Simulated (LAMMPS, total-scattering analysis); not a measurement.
# Bridging oxygens, Qⁿ classes and network rigidity in the potassium silicate glass 53 SiO₂ – 47 K₂O

Potassium oxide cuts a silica network apart, and how far the cutting has gone governs how easily the melt flows and how readily water attacks the glass. For 53 SiO₂ – 47 K₂O (mol %), the composition alone should tell how many oxygens still join two tetrahedra and how many such bridges a tetrahedron keeps. How the bridges are shared out needs a further assumption. The first attempt below contains an error in counting the broken bridges; it is found and corrected before anything is compared with a simulated glass.

| quantity | symbol | value | unit | origin |
| --- | --- | --- | --- | --- |
| atoms of Si in the cell | $N_{Si}$ | 18 | – | from the composition of the simulated cell |
| atoms of O in the cell | $N_{O}$ | 52 | – | from the composition of the simulated cell |
| share of free oxygens | $f_0$ | 0 | % | computed [1] |
| share of oxygens with three formers | $f_3$ | 0 | % | computed [1] |

[1] Computed: LAMMPS, classical molecular dynamics, Morse and Coulomb pair potential with partial charges (Pedone and co-workers, 2006).

The two atom counts fix the composition of the cell, with potassium making up the charge. The two oxygen shares come from the simulation and enter only in the last step of the working.

## A first count

Silicon is taken to be bound to four oxygens, so the number of tetrahedra is

$$T=N_{Si}=18.$$

An oxygen bound to two silicons is bridging; one bound to a single silicon is non-bridging. Pure silica has two oxygens a silicon, all of them bridging. The oxygens beyond that ratio were brought in by K₂O, and it seems natural to count each as one non-bridging oxygen:

$$N_{NBO}=N_O-2T=52-2\times18=16,$$

$$\frac{N_{NBO}}{T}=\frac{16}{18}=0.889.$$

This describes a well-connected glass, with about three of the four corners of each tetrahedron shared.

## The chain test

A metasilicate has three oxygens a silicon, and its tetrahedra can form endless chains. Each tetrahedron in a chain shares two corners with its neighbours and leaves two unshared, so it has two non-bridging oxygens. The rule just used gives only one.

The present glass has $52/18=2.89$ oxygens a silicon, close to the metasilicate. Its non-bridging oxygens should therefore number nearly two a tetrahedron, and 0.889 cannot be right.

The fault lies in what an added oxygen does. It opens an Si–O–Si bridge and leaves two Si–O⁻ ends: the added oxygen is one end, and the oxygen that used to bridge is the other. The first count missed the second end.

## Counting bonds instead

Counting the oxygens and the silicon–oxygen bonds separately avoids the trap. If every oxygen has one or two silicon neighbours,

$$N_{BO}+N_{NBO}=N_O,\qquad 2N_{BO}+N_{NBO}=4T.$$

Eliminating $N_{BO}$ gives

$$N_{NBO}=2N_O-4T=2\times52-4\times18=32.$$

This is twice the first value, as the two ends of each broken bridge require. The remaining $52-32=20$ oxygens are bridging. As a share of all oxygens, the non-bridging ones make up

$$f_{NBO}=100\times\frac{32}{52}=61.5\ \%.$$

The corrected number a tetrahedron and the mean number of bridges are

$$\frac{N_{NBO}}{T}=\frac{32}{18}=1.78,\qquad \bar n=4-1.78=2.22.$$

The network is thus, on average, only a little better connected than a set of chains.

## Two ways to share out the bridges

A tetrahedron with $n$ bridges belongs to class Qⁿ. The mean does not fix the classes, so two limiting assumptions are useful.

In the random model each corner bridges independently with probability

$$p=\frac{\bar n}{4}=\frac{2.22}{4}=0.555.$$

The binomial law then gives the share of tetrahedra with three bridges:

$$Q^3_{rand}=100\times4p^3(1-p)=100\times4\times0.555^3\times(1-0.555)=30.4\ \%.$$

In the two-class model the non-bridging oxygens avoid one another as far as the composition allows. Only Q² and Q³ then occur, and the part of the mean above two is the Q³ share:

$$Q^3_{bin}=100\times(2.22-2)=22.0\ \%.$$

## Is the network rigid?

An atom with $r\geq2$ bonds contributes $r/2$ stretching and $2r-3$ bending constraints. This makes 7 for silicon and 2 for a bridging oxygen. A non-bridging oxygen has a single bond and no angle of its own, so it contributes ½. Averaged over silicon and oxygen,

$$n_c=\frac{7\times18+2\times20+32/2}{18+52}=2.60.$$

Rigidity requires three constraints an atom, one for each direction of motion. By this count the network is floppy. Allowing the soft Si–O–Si angles to bend freely would lower the value further. The potassium ions are left out, along with their own motions and their weak bonds to oxygen, so the result describes the silicon–oxygen network alone.

## Oxygens outside the two kinds

The reference is a classical molecular-dynamics melt-quench: a melt is cooled to a glass under a fitted pair potential with partial charges. Atoms count as bonded when they lie closer than the first minimum of their pair distribution function.

Oxygens by number of formers bound, simulated glass (computed: LAMMPS, classical molecular dynamics, Morse and Coulomb pair potential with partial charges (Pedone and co-workers, 2006)):

| formers bound | share (%) |
| --- | --- |
| 0 | 0 |
| 1 | 61.5 |
| 2 | 38.5 |
| 3 or more | 0 |

A free oxygen has no silicon neighbour, and a tricluster oxygen has three. With $N_k$ the number of oxygens bound to $k$ silicons, the same two counts give

$$N_1+2N_0-N_3=2N_O-4T.$$

Each free oxygen therefore lowers the non-bridging count by two, and each tricluster raises it by one. In shares of all oxygens,

$$f_1'=f_{NBO}-2f_0+f_3=61.5-2\times0+0=61.5\ \%.$$

| step | symbol | value | unit |
| --- | --- | --- | --- |
| network formers | $T$ | 18.00 | – |
| non-bridging oxygens | $N_{NBO}$ | 32.00 | – |
| share of the oxygens that are non-bridging | $f_{NBO}$ | 61.5 | % |
| non-bridging oxygens a tetrahedron | $NBO/T$ | 1.78 | – |
| mean number of bridges a tetrahedron | $\bar n$ | 2.22 | – |
| probability that a corner bridges | $p$ | 0.555 | – |
| share of Q3, random model | $Q^3_{rand}$ | 30.4 | % |
| share of Q3, two-class model | $Q^3_{bin}$ | 22.0 | % |
| constraints an atom of the network (formers and oxygens): 7 a tetrahedral atom, 2 a bridging, ½ a non-bridging oxygen | $n_c$ | 2.60 | – |
| non-bridging share allowed for free oxygens and triclusters | $f_1'$ | 61.5 | % |

## Against the simulated glass

Qⁿ classes over all tetrahedra, simulated glass (computed: LAMMPS, classical molecular dynamics, Morse and Coulomb pair potential with partial charges (Pedone and co-workers, 2006)):

| n | share (%) |
| --- | --- |
| 0 | 5.60 |
| 1 | 11.1 |
| 2 | 44.4 |
| 3 | 33.3 |
| 4 | 5.60 |

| quantity | this estimate | held against | unit | estimate less reference |
| --- | --- | --- | --- | --- |
| share of non-bridging oxygens | 61.5 | 61.5 (a) | % | 0 |
| the same with free oxygens and triclusters counted | 61.5 | 61.5 (a) | % | 0 |
| mean number of bridges | 2.22 | 2.22 (a) | – | 0 |
| share of Q3, random model | 30.4 | 33.3 (a) | % | −2.9 |
| share of Q3, two-class model | 22.0 | 33.3 (a) | % | −11.3 |

(a) Full calculation, as in [1].

The simulation bears out the oxygen count and the mean number of bridges. With neither free oxygens nor triclusters present, this agreement amounts to one finding: silicon in the simulated glass has four oxygen neighbours on average. The rest follows from the composition, so the match says nothing about how the tetrahedra are arranged.

The Qⁿ classes do test the arrangement. One tetrahedron in this cell is about 5.6 % of the total. The random model's Q³ share is low by only half a tetrahedron, which is agreement for a cell of this size.

The two-class model is low by 11.3 percentage points, or two tetrahedra. Chance cannot excuse this miss, because the model fixes the number of Q³ units once the mean is known. The table of classes shows the reason: four of the eighteen tetrahedra are Q⁰, Q¹ or Q⁴, which the model forbids.

That verdict holds for the simulated glass. Simulated cooling is far faster than cooling in a laboratory and freezes in the disorder of a hot melt. In real alkali silicate glasses the spread over classes is narrower for large, weakly binding ions such as potassium, so the two-class model should do better there than it does here.

The bond count itself can be trusted for a potassium silicate at ordinary pressure, where silicon keeps four neighbours. It fails when silicon takes five or six, as under high pressure: the extra bonds turn non-bridging oxygens into bridging ones, and the formula then gives too many non-bridging oxygens.

## The next calculation

A larger cell, cooled much more slowly, would come next. The slower cooling should raise the Q² share and lower the Q³ share, while thinning out Q⁰, Q¹ and Q⁴; the larger cell would make the shares less grainy. The mean number of bridges would stay where it is as long as silicon remains four-coordinated and free oxygens and triclusters remain absent.

Measured cost of a run of the study that this comes from (LAMMPS, dynamics of 19643 steps in all, K16Si9O26, 102 atoms): 9.9 s on 1 thread of Arm Neoverse V1, shared host.
